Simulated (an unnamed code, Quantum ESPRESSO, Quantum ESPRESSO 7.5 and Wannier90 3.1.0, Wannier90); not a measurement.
# armchair graphene ribbon, 7 dimer lines: Wannier functions and conductance

Wanted: localised orbitals and the quantum conductance of this wire: armchair graphene ribbon, 7 dimer lines.

Calculated with Quantum ESPRESSO 7.5 and Wannier90 3.1.0; plane-wave DFT, PBE, GBRV ultrasoft pseudopotentials (cross-check by the unnamed code with PAW datasets).

## (1) The structure

The cell holds 18 atoms: 14 C and 4 H. Cell: a = 17.266 Å, b = 9.000 Å, c = 4.260 Å, α = 90.0°, β = 90.0°, γ = 90.0°. It derives from C. Vacuum lies along a and b. The structure's axis is c.

## (2) Self-consistent run

File scf.in:

```
&control
  prefix = 'scf'
  outdir = './out'
  pseudo_dir = './pseudo'
  calculation = 'scf'
  tprnfor = .true.
/
&system
  ibrav = 0
  nat = 18
  ntyp = 2
  ecutwfc = 34
  ecutrho = 170
  occupations = 'smearing'
  smearing = 'mv'
  degauss = 0.005
/
&electrons
  conv_thr = 1e-07
  mixing_beta = 0.4
  electron_maxstep = 120
  mixing_mode = 'local-TF'
/
ATOMIC_SPECIES
  C   12.0110  c_pbe_v1.2.uspp.F.UPF
  H   1.0080  h_pbe_v1.4.uspp.F.UPF
CELL_PARAMETERS angstrom
  17.26647182049349 0.00000000000000 0.00000000000000
  0.00000000000000 9.00000000000000 0.00000000000000
  0.00000000000000 0.00000000000000 4.26000000000000
ATOMIC_POSITIONS crystal
  C   -0.142444396000 0.000000000000 0.000000000000
  C   0.000000000000 0.000000000000 0.000000000000
  C   0.142444396000 0.000000000000 0.000000000000
  H   -0.268337154000 0.000000000000 0.038732394400
  H   0.268337154000 0.000000000000 0.038732394400
  C   -0.213666594000 0.000000000000 0.166666666700
  C   -0.071222198000 0.000000000000 0.166666666700
  C   0.071222198000 0.000000000000 0.166666666700
  C   0.213666594000 0.000000000000 0.166666666700
  C   -0.213666594000 0.000000000000 0.500000000000
  C   -0.071222198000 0.000000000000 0.500000000000
  C   0.071222198000 0.000000000000 0.500000000000
  C   0.213666594000 0.000000000000 0.500000000000
  H   -0.268337154000 0.000000000000 0.627934272300
  H   0.268337154000 0.000000000000 0.627934272300
  C   -0.142444396000 0.000000000000 0.666666666700
  C   0.000000000000 0.000000000000 0.666666666700
  C   0.142444396000 0.000000000000 0.666666666700
K_POINTS automatic
  1 1 16 0 0 0
```

Started as:

```bash
> OMP_NUM_THREADS=1 mpirun -n 4 pw.x -nk 1 -in scf.in > scf.out
```

What it wrote:

```text
Program PWSCF v.7.5 starts
[citation notice left out]

     Parallel version (MPI & OpenMP), running on       4 processor cores
     Number of MPI processes:                 4
     Threads/MPI process:                     1

     MPI processes distributed on     1 nodes
[...]
Current dimensions of program PWSCF are:
     Max number of different atomic species (ntypx) = 10
     Max number of k-points (npk) =  40000
     Max angular momentum in pseudopotentials (lmaxx) =  4
     Message from routine setup:
     using ibrav=0 with symmetry is DISCOURAGED, use correct ibrav instead

     R & G space division:  proc/nbgrp/npool/nimage =       4
     Subspace diagonalization in iterative solution of the eigenvalue problem:
     a serial algorithm will be used

     Parallelization info
     --------------------
     sticks:   dense  smooth     PW     G-vecs:    dense   smooth      PW
     Min        1877    1503    425                41814    29884    4532
     Max        1880    1505    427                41815    29885    4533
     Sum        7513    6015   1705               167257   119539   18131

     Using Slab Decomposition

     bravais-lattice index     =            0
     lattice parameter (alat)  =      32.6289  a.u.
     unit-cell volume          =    4467.3740 (a.u.)^3
     number of atoms/cell      =           18
     number of atomic types    =            2
     number of electrons       =        60.00
     number of Kohn-Sham states=           36
     kinetic-energy cutoff     =      34.0000  Ry
     charge density cutoff     =     170.0000  Ry
     scf convergence threshold =      1.0E-07
     mixing beta               =       0.4000
     number of iterations used =            8  local-TF  mixing
     Exchange-correlation=  SLA  PW   PBX  PBC
                           (   1   4   3   4   0   0   0)

     celldm(1)=  32.628903  celldm(2)=   0.000000  celldm(3)=   0.000000
     celldm(4)=   0.000000  celldm(5)=   0.000000  celldm(6)=   0.000000

     crystal axes: (cart. coord. in units of alat)
               a(1) = (   1.000000   0.000000   0.000000 )
               a(2) = (   0.000000   0.521241   0.000000 )
               a(3) = (   0.000000   0.000000   0.246721 )

     reciprocal axes: (cart. coord. in units 2 pi/alat)
               b(1) = (  1.000000  0.000000  0.000000 )
               b(2) = (  0.000000  1.918497  0.000000 )
               b(3) = (  0.000000  0.000000  4.053162 )

     PseudoPot. # 1 for C  read from file:
     ./pseudo/c_pbe_v1.2.uspp.F.UPF
     Pseudo is Ultrasoft + core correction, Zval =  4.0
     Generated by new atomic code, or converted to UPF format
     Using radial grid of  721 points,  4 beta functions with:
                l(1) =   0
                l(2) =   0
                l(3) =   1
                l(4) =   1
     Q(r) pseudized with  8 coefficients,  rinner =    1.100   1.100   1.100

     PseudoPot. # 2 for H  read from file:
     ./pseudo/h_pbe_v1.4.uspp.F.UPF
     Pseudo is Ultrasoft, Zval =  1.0
     Generated by new atomic code, or converted to UPF format
     Using radial grid of  615 points,  2 beta functions with:
                l(1) =   0
                l(2) =   0
     Q(r) pseudized with  8 coefficients,  rinner =    0.700

     atomic species   valence    mass     pseudopotential
     C                 4.00    12.01100     C ( 1.00)
     H                 1.00     1.00800     H ( 1.00)

      8 Sym. Ops., with inversion, found ( 4 have fractional translation)

   Cartesian axes

     site n.     atom                  positions (alat units)
         1        C      tau(   1) = (  -0.1424444   0.0000000   0.0000000  )
         2        C      tau(   2) = (   0.0000000   0.0000000   0.0000000  )
         3        C      tau(   3) = (   0.1424444   0.0000000   0.0000000  )
         4        H      tau(   4) = (  -0.2683372   0.0000000   0.0095561  )
         5        H      tau(   5) = (   0.2683372   0.0000000   0.0095561  )
         6        C      tau(   6) = (  -0.2136666   0.0000000   0.0411202  )
         7        C      tau(   7) = (  -0.0712222   0.0000000   0.0411202  )
         8        C      tau(   8) = (   0.0712222   0.0000000   0.0411202  )
         9        C      tau(   9) = (   0.2136666   0.0000000   0.0411202  )
        10        C      tau(  10) = (  -0.2136666   0.0000000   0.1233605  )
        11        C      tau(  11) = (  -0.0712222   0.0000000   0.1233605  )
        12        C      tau(  12) = (   0.0712222   0.0000000   0.1233605  )
        13        C      tau(  13) = (   0.2136666   0.0000000   0.1233605  )
        14        H      tau(  14) = (  -0.2683372   0.0000000   0.1549245  )
        15        H      tau(  15) = (   0.2683372   0.0000000   0.1549245  )
        16        C      tau(  16) = (  -0.1424444   0.0000000   0.1644806  )
        17        C      tau(  17) = (   0.0000000   0.0000000   0.1644806  )
        18        C      tau(  18) = (   0.1424444   0.0000000   0.1644806  )

     number of k points=     9  Marzari-Vanderbilt smearing, width (Ry)=  0.0050
                       cart. coord. in units 2pi/alat
        k(    1) = (   0.0000000   0.0000000   0.0000000), wk =   0.1250000
        k(    2) = (   0.0000000   0.0000000   0.2533226), wk =   0.2500000
        k(    3) = (   0.0000000   0.0000000   0.5066453), wk =   0.2500000
        k(    4) = (   0.0000000   0.0000000   0.7599679), wk =   0.2500000
        k(    5) = (   0.0000000   0.0000000   1.0132906), wk =   0.2500000
        k(    6) = (   0.0000000   0.0000000   1.2666132), wk =   0.2500000
        k(    7) = (   0.0000000   0.0000000   1.5199359), wk =   0.2500000
        k(    8) = (   0.0000000   0.0000000   1.7732585), wk =   0.2500000
        k(    9) = (   0.0000000   0.0000000  -2.0265812), wk =   0.1250000

     Dense  grid:   167257 G-vectors     FFT dimensions: ( 135,  72,  36)

     Smooth grid:   119539 G-vectors     FFT dimensions: ( 125,  64,  30)

     Estimated max dynamical RAM per process >     105.85 MB

     Estimated total dynamical RAM >     423.40 MB

     Initial potential from superposition of free atoms

     starting charge      59.9994, renormalised to      60.0000

     negative rho (up, down):  5.824E-05 0.000E+00
     Starting wfcs are   60 randomized atomic wfcs

     total cpu time spent up to now is        1.3 secs

     per-process dynamical memory:    57.5 Mb

     Self-consistent Calculation

     iteration #  1     ecut=    34.00 Ry     beta= 0.40
     Davidson diagonalization with overlap
     ethr =  1.00E-02,  avg # of iterations =  2.2

[...]
total energy              =    -165.49789697 Ry
     estimated scf accuracy    <       0.04083603 Ry

     iteration #  6     ecut=    34.00 Ry     beta= 0.40
[...]
negative rho (up, down):  1.754E-02 0.000E+00

[...]
total energy              =    -165.48749645 Ry
     estimated scf accuracy    <       0.02704598 Ry

     iteration #  7     ecut=    34.00 Ry     beta= 0.40
[...]
negative rho (up, down):  1.625E-02 0.000E+00

[...]
total energy              =    -165.49061841 Ry
     estimated scf accuracy    <       0.00622036 Ry

     iteration #  8     ecut=    34.00 Ry     beta= 0.40
[...]
c_bands:  1 eigenvalues not converged
[...]
negative rho (up, down):  3.823E-02 0.000E+00

[...]
total energy              =    -165.49177883 Ry
     estimated scf accuracy    <       0.00204112 Ry

     iteration #  9     ecut=    34.00 Ry     beta= 0.40
[...]
negative rho (up, down):  1.947E-02 0.000E+00

[...]
total energy              =    -165.49116906 Ry
     estimated scf accuracy    <       0.00118384 Ry

     iteration # 10     ecut=    34.00 Ry     beta= 0.40
[...]
negative rho (up, down):  9.880E-03 0.000E+00

[...]
total energy              =    -165.49107332 Ry
     estimated scf accuracy    <       0.00014181 Ry

     iteration # 11     ecut=    34.00 Ry     beta= 0.40
[...]
negative rho (up, down):  1.775E-03 0.000E+00

[...]
total energy              =    -165.49094463 Ry
     estimated scf accuracy    <       0.00004739 Ry

     iteration # 12     ecut=    34.00 Ry     beta= 0.40
[...]
negative rho (up, down):  1.664E-03 0.000E+00

[...]
total energy              =    -165.49094922 Ry
     estimated scf accuracy    <       0.00001000 Ry

     iteration # 13     ecut=    34.00 Ry     beta= 0.40
[...]
negative rho (up, down):  1.513E-03 0.000E+00

[...]
total energy              =    -165.49094355 Ry
     estimated scf accuracy    <       0.00000779 Ry

     iteration # 14     ecut=    34.00 Ry     beta= 0.40
[...]
negative rho (up, down):  1.091E-03 0.000E+00

[...]
total energy              =    -165.49094510 Ry
     estimated scf accuracy    <       0.00000111 Ry

     iteration # 15     ecut=    34.00 Ry     beta= 0.40
[...]
negative rho (up, down):  1.031E-03 0.000E+00

[...]
total energy              =    -165.49094522 Ry
     estimated scf accuracy    <       0.00000022 Ry

     iteration # 16     ecut=    34.00 Ry     beta= 0.40
[...]
negative rho (up, down):  9.887E-04 0.000E+00

[...]
End of self-consistent calculation

          k = 0.0000 0.0000 0.0000 ( 15017 PWs)   bands (ev):

   -20.9636 -20.0391 -18.6464 -16.8803 -15.7287 -15.0281 -14.9010 -14.7234
   -14.2336 -13.6574 -12.0274 -11.7539 -11.7151 -10.1895 -10.1176 -10.0275
    -9.0319  -8.6481  -8.3214  -8.1148  -8.0110  -6.5774  -6.4680  -6.3050
    -5.2557  -5.1290  -4.5312  -3.7271  -2.6582  -2.4946  -1.0074  -0.8930
    -0.1690   1.0822   1.1656   1.5812

          k = 0.0000 0.0000 0.2533 ( 15009 PWs)   bands (ev):

   -20.9405 -20.0163 -18.6242 -16.8608 -16.0594 -15.2478 -15.0424 -14.3744
   -13.8901 -13.7668 -12.2181 -11.6174 -11.5768 -10.3041 -10.0361  -9.9394
    -9.0043  -8.6341  -8.2195  -8.2087  -7.9843  -6.5397  -6.4440  -6.3817
    -5.3000  -5.1818  -4.5183  -3.8828  -2.8699  -2.5867  -0.9380  -0.6766
     0.0154   1.1125   1.1133   1.6128

          k = 0.0000 0.0000 0.5066 ( 14969 PWs)   bands (ev):

   -20.8713 -19.9479 -18.5577 -16.8034 -16.6146 -15.7856 -15.1474 -13.9634
   -13.7301 -13.3772 -12.5850 -11.4206 -11.1544 -10.6370  -9.8327  -9.6739
    -8.9218  -8.6446  -8.3920  -7.9846  -7.9043  -6.5932  -6.4747  -6.3721
    -5.4450  -5.3335  -4.4806  -4.2746  -3.3325  -2.8251  -0.7620  -0.2000
     0.4925   0.9658   1.2067   1.7076

          k = 0.0000 0.0000 0.7600 ( 14987 PWs)   bands (ev):

   -20.7561 -19.8340 -18.4472 -17.1785 -16.7159 -16.3195 -15.3842 -14.0667
   -13.1268 -13.0158 -12.7710 -11.1165 -11.0535 -10.6027  -9.6935  -9.2458
    -8.8897  -8.7845  -8.3720  -7.7714  -7.7307  -6.8986  -6.4637  -6.2530
    -5.7086  -5.5663  -4.7807  -4.4223  -3.8687  -3.1485  -0.5272   0.3591
     0.7557   1.1367   1.3622   1.8658

          k = 0.0000 0.0000 1.0133 ( 14965 PWs)   bands (ev):

   -20.5950 -19.6750 -18.2937 -17.7171 -16.8737 -16.5523 -15.7306 -14.0358
   -13.5029 -12.3994 -12.2733 -11.4656 -10.6885 -10.0390  -9.5058  -9.2906
    -8.7768  -8.5931  -8.2273  -7.5861  -7.5576  -7.2383  -6.5595  -6.0910
    -6.0880  -5.8572  -5.3236  -4.4214  -4.3426  -3.5153  -0.2564   0.5126
     0.9435   1.5793   1.8641   2.0867

          k = 0.0000 0.0000 1.2666 ( 14955 PWs)   bands (ev):

   -20.3885 -19.4712 -18.2281 -18.0912 -17.3512 -16.4089 -16.1228 -13.9101
   -13.8998 -12.0403 -11.8880 -11.5044 -10.1826  -9.6452  -9.4980  -9.2480
    -8.3926  -8.3483  -8.0317  -7.7506  -7.3533  -7.3492  -6.7792  -6.5672
    -6.1848  -5.8830  -5.8596  -4.9468  -4.2700  -3.9002   0.0436   0.2814
     1.5216   1.8567   2.3429   2.3718

[...]
the Fermi energy is    -1.6903 ev

!    total energy              =    -165.49094546 Ry
     estimated scf accuracy    <       0.00000009 Ry
     smearing contrib. (-TS)   =      -0.00000000 Ry
     internal energy E=F+TS    =    -165.49094546 Ry

     The total energy is F=E-TS. E is the sum of the following terms:
     one-electron contribution =    -878.71817452 Ry
     hartree contribution      =     449.85450056 Ry
     xc contribution           =     -53.59370744 Ry
     ewald contribution        =     316.96643593 Ry

     convergence has been achieved in  16 iterations

     negative rho (up, down):  9.887E-04 0.000E+00

     Forces acting on atoms (cartesian axes, Ry/au):

     atom    1 type  1   force =    -0.01372806    0.00000000    0.02131974
     atom    2 type  1   force =     0.00000000    0.00000000   -0.01560141
     atom    3 type  1   force =     0.01372806   -0.00000000    0.02131974
     atom    4 type  2   force =    -0.00146560    0.00000000    0.00884777
     atom    5 type  2   force =     0.00146560   -0.00000000    0.00884777
     atom    6 type  1   force =     0.01575845    0.00000000    0.08576961
     atom    7 type  1   force =    -0.01195528    0.00000000   -0.00196532
     atom    8 type  1   force =     0.01195528    0.00000000   -0.00196532
     atom    9 type  1   force =    -0.01575845    0.00000000    0.08576961
     atom   10 type  1   force =     0.01575845    0.00000000   -0.08576961
     atom   11 type  1   force =    -0.01195528    0.00000000    0.00196532
     atom   12 type  1   force =     0.01195528    0.00000000    0.00196532
     atom   13 type  1   force =    -0.01575845    0.00000000   -0.08576961
     atom   14 type  2   force =    -0.00146560    0.00000000   -0.00884777
     atom   15 type  2   force =     0.00146560    0.00000000   -0.00884777
     atom   16 type  1   force =    -0.01372806    0.00000000   -0.02131974
     atom   17 type  1   force =     0.00000000    0.00000000    0.01560141
     atom   18 type  1   force =     0.01372806   -0.00000000   -0.02131974

     Total force =     0.185436     Total SCF correction =     0.000335

[...]
=------------------------------------------------------------------------------=
   JOB DONE.
=------------------------------------------------------------------------------=
```

Elapsed: 40 s, on 4 MPI ranks of Arm Neoverse V2, shared host; peak memory 0.51 GiB.

Read from the output:

* free energy: -2251.6190 eV
* Fermi energy: -1.690 eV

The program's own clock; routines nest. Time by routine:

```csv
routine,wall time (s),calls
PWSCF,39.41,1
electrons,37.58,1
c_bands,29.87,16
cegterg,29.19,144
h_psi,20.53,750
fftw,16.3,32278
vloc_psi,15.1,750
sum_band,4.53,16
calbec,3.89,930
h_psi:calbec,2.68,750
add_vuspsi,2.68,750
s_psi,2.65,750
mix_rho,2.3,16
init_run,1.29,1
```

The run needed 16 iterations to bring the estimated error under 1e-07 Ry; the largest force on any atom, held or free, is 2.24 eV/Å.

## (3) Full uniform mesh without symmetry

Wannier90 needs the states on a whole uniform mesh, listed point by point, without symmetry.

nscf.in, as its differences from the input of step 2:

```diff
@@ -1,7 +1,6 @@
 &control
-  prefix = 'scf'
+  prefix = 'nscf'
   outdir = './out'
   pseudo_dir = './pseudo'
-  calculation = 'scf'
-  tprnfor = .true.
+  calculation = 'nscf'
 /
@@ -16,5 +15,8 @@
   degauss = 0.005
+  nosym = .true.
+  noinv = .true.
+  nbnd = 50
 /
 &electrons
-  conv_thr = 1e-07
+  conv_thr = 1e-09
   mixing_beta = 0.4
@@ -22,2 +24,3 @@
   mixing_mode = 'local-TF'
+  diago_full_acc = .true.
 /
@@ -49,3 +52,11 @@
   C   0.142444396000 0.000000000000 0.666666666700
-K_POINTS automatic
-  1 1 16 0 0 0
+K_POINTS crystal
+8
+  0.0000000000 0.0000000000 0.0000000000 0.125
+  0.0000000000 0.0000000000 0.1250000000 0.125
+  0.0000000000 0.0000000000 0.2500000000 0.125
+  0.0000000000 0.0000000000 0.3750000000 0.125
+  0.0000000000 0.0000000000 0.5000000000 0.125
+  0.0000000000 0.0000000000 0.6250000000 0.125
+  0.0000000000 0.0000000000 0.7500000000 0.125
+  0.0000000000 0.0000000000 0.8750000000 0.125
```

Started as:

```bash
> cp -r out/scf.save out/nscf.save
> cp out/scf.xml out/nscf.xml
> OMP_NUM_THREADS=1 mpirun -n 4 pw.x -nk 1 -in nscf.in > nscf.out
```

What it wrote:

```text
[banner, memory and clock lines left out]
Program PWSCF v.7.5 starts
[citation notice left out]

[...]
bravais-lattice index     =            0
     lattice parameter (alat)  =      32.6289  a.u.
     unit-cell volume          =    4467.3740 (a.u.)^3
     number of atoms/cell      =           18
     number of atomic types    =            2
     number of electrons       =        60.00
     number of Kohn-Sham states=           50
     kinetic-energy cutoff     =      34.0000  Ry
     charge density cutoff     =     170.0000  Ry
     Exchange-correlation=  SLA  PW   PBX  PBC
                           (   1   4   3   4   0   0   0)

[...]
PseudoPot. # 1 for C  read from file:
     ./pseudo/c_pbe_v1.2.uspp.F.UPF
     Pseudo is Ultrasoft + core correction, Zval =  4.0
     Generated by new atomic code, or converted to UPF format
     Using radial grid of  721 points,  4 beta functions with:
                l(1) =   0
                l(2) =   0
                l(3) =   1
                l(4) =   1
     Q(r) pseudized with  8 coefficients,  rinner =    1.100   1.100   1.100

     PseudoPot. # 2 for H  read from file:
     ./pseudo/h_pbe_v1.4.uspp.F.UPF
     Pseudo is Ultrasoft, Zval =  1.0
     Generated by new atomic code, or converted to UPF format
     Using radial grid of  615 points,  2 beta functions with:
                l(1) =   0
                l(2) =   0
     Q(r) pseudized with  8 coefficients,  rinner =    0.700

     atomic species   valence    mass     pseudopotential
     C                 4.00    12.01100     C ( 1.00)
     H                 1.00     1.00800     H ( 1.00)

     No symmetry found

[...]
number of k points=     8  Marzari-Vanderbilt smearing, width (Ry)=  0.0050
[...]
Dense  grid:   167257 G-vectors     FFT dimensions: ( 135,  72,  36)

     Smooth grid:   119539 G-vectors     FFT dimensions: ( 125,  64,  30)

     The potential is recalculated from file :
     ./out/nscf.save/charge-density

     negative rho (up, down):  9.887E-04 0.000E+00
     Starting wfcs are   60 randomized atomic wfcs

     Band Structure Calculation
     Davidson diagonalization with overlap
     c_bands:  2 eigenvalues not converged

     ethr =  1.67E-12,  avg # of iterations = 80.2

     End of band structure calculation

          k = 0.0000 0.0000 0.0000 ( 15017 PWs)   bands (ev):

   -20.9634 -20.0393 -18.6461 -16.8799 -15.7285 -15.0279 -14.9012 -14.7231
   -14.2339 -13.6572 -12.0272 -11.7538 -11.7149 -10.1893 -10.1176 -10.0275
    -9.0317  -8.6479  -8.3211  -8.1146  -8.0113  -6.5775  -6.4678  -6.3050
    -5.2555  -5.1289  -4.5309  -3.7270  -2.6584  -2.4944  -1.0072  -0.8933
    -0.1689   1.0791   1.1659   1.5362   1.5800   2.4278   2.8842   2.9332
     3.2736   3.2876   3.6914   3.7264   3.9085   4.4626   4.9013   4.9541
     5.0010   5.4089

          k = 0.0000 0.0000 0.5066 ( 14969 PWs)   bands (ev):

   -20.8711 -19.9481 -18.5574 -16.8031 -16.6144 -15.7859 -15.1471 -13.9633
   -13.7298 -13.3774 -12.5848 -11.4204 -11.1543 -10.6370  -9.8327  -9.6737
    -8.9216  -8.6444  -8.3919  -7.9842  -7.9046  -6.5933  -6.4748  -6.3719
    -5.4448  -5.3334  -4.4803  -4.2745  -3.3328  -2.8249  -0.7619  -0.2003
     0.4927   0.9661   1.2037   1.6602   1.7063   2.5514   3.0080   3.0569
     3.4144   3.4294   3.4675   3.8171   4.0374   4.5808   5.0235   5.1113
     5.1233   5.5136

[...]
the Fermi energy is    -1.6282 ev
     (compare with:    -1.6903 eV, computed in scf)

[...]
```

The job ended after 55 s (4 MPI ranks; peak memory 0.31 GiB).

Numbers from this step:

- Fermi energy: -1.628 eV

The program's own clock; routines nest. Time by routine:

```csv
routine,wall time (s),calls
PWSCF,54.24,1
electrons,53.9,1
c_bands,53.89,1
cegterg,52.75,35
h_psi,32.47,685
vloc_psi,26.13,685
fftw,24.81,25410
h_psi:calbec,3.72,685
calbec,3.72,685
cdiaghg,2.57,650
s_psi,2.57,685
add_vuspsi,2.54,685
init_run,0.16,1
g_psi,0.16,642
```

(Continued in part 2 of 5.)

[Logs are printed without paths, hosts, clocks, repeated set-up lines and the standing remarks that a program may print on its own settings, such as how far it seeks lower states.]

[Hosts, paths, dates, database ids (printed as entryN), source tags and the programs' standing remarks are cut or masked in the printed files.]

[Maps of the electrostatic potential energy from the unnamed code leave out the sawtooth potential of an applied field or a dipole correction, so their vacuum need not be flat; planar profiles and work functions include it.]
